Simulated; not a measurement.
# Calculated records

Some values are withheld and marked by numbers in brackets.

4-layer 2H-WSTe (2H stacking) in a perpendicular field. The cell holds 12 atoms: 4 Te, 4 W and 4 S. Its edges and angles: a = 3.324 Å, b = 3.324 Å, c = 40.750 Å, α = 90.0°, β = 90.0°, γ = 120.0°. Regions: layer 1: 2H-WSTe, 3 atoms (1 Te, 1 W and 1 S); layer 2: 2H-WSTe, 3 atoms (1 Te, 1 W and 1 S); layer 3: 2H-WSTe, 3 atoms (1 Te, 1 W and 1 S); layer 4: 2H-WSTe, 3 atoms (1 Te, 1 W and 1 S). Vacuum lies along c. The calculation used plane-wave DFT, PBE-D3(BJ), built-in PAW (set soft_1); PAW set soft_1 (and 1 further level or step), with cutoff 420 eV, 18×18×1 k-mesh, Fermi-Dirac occupations, smearing width 0.02585 eV, 4 layers, stack 4-layer 2H-WSTe (2H stacking), PAW set soft 1 in one of its runs. The gap without field is none. The work function, upper face is 5.68 eV. The step between the vacuum levels is [1]. The equivalent conductor thickness, atoms held is 25.2 Å. It took 6 runs, 22 min in all on 4 threads of Arm Neoverse V1, shared host (the runs of this entry). The program's warnings: xc potential rough in thin density. There is no gap over 0.03 eV, with or without the field. The main runs have no spin polarisation; a magnetic state could lie lower and would change these results. Spin-orbit coupling is left out, which matters for the bands of elements this heavy.

```xyz
12
Lattice="3.3236 0.0000 0.0000 -1.6618 2.8784 0.0000 0.0000 0.0000 40.7500" Properties=species:S:1:pos:R:3
Te    0.0000    1.9189    9.0000
W     0.0000    0.0000   10.9268
S     0.0000    1.9189   12.4126
Te    0.0000    0.0000   15.4536
W     0.0000    1.9189   17.3777
S     0.0000    0.0000   18.8624
Te    0.0000    1.9189   21.8987
W     0.0000    0.0000   23.8232
S     0.0000    1.9189   25.3060
Te    0.0000    0.0000   28.3433
W     0.0000    1.9189   30.2703
S     0.0000    0.0000   31.7500
```

Q: Give the missing entries.

[1] step between the vacuum levels (2H-WSTe 4 layers, 2H (AA')): 2.59 eV. The two faces differ: the vacuum level above lies 2.59 eV higher than the one below.

[Logs are printed without paths, hosts, clocks, repeated set-up lines and the standing remarks that a program may print on its own settings, such as how far it seeks lower states.]

[Hosts, paths, dates, database ids (printed as entryN), source tags and the programs' standing remarks are cut or masked in the printed files.]

[Maps of the electrostatic potential energy from the program leave out the sawtooth potential of an applied field or a dipole correction, so their vacuum need not be flat; planar profiles and work functions include it.]
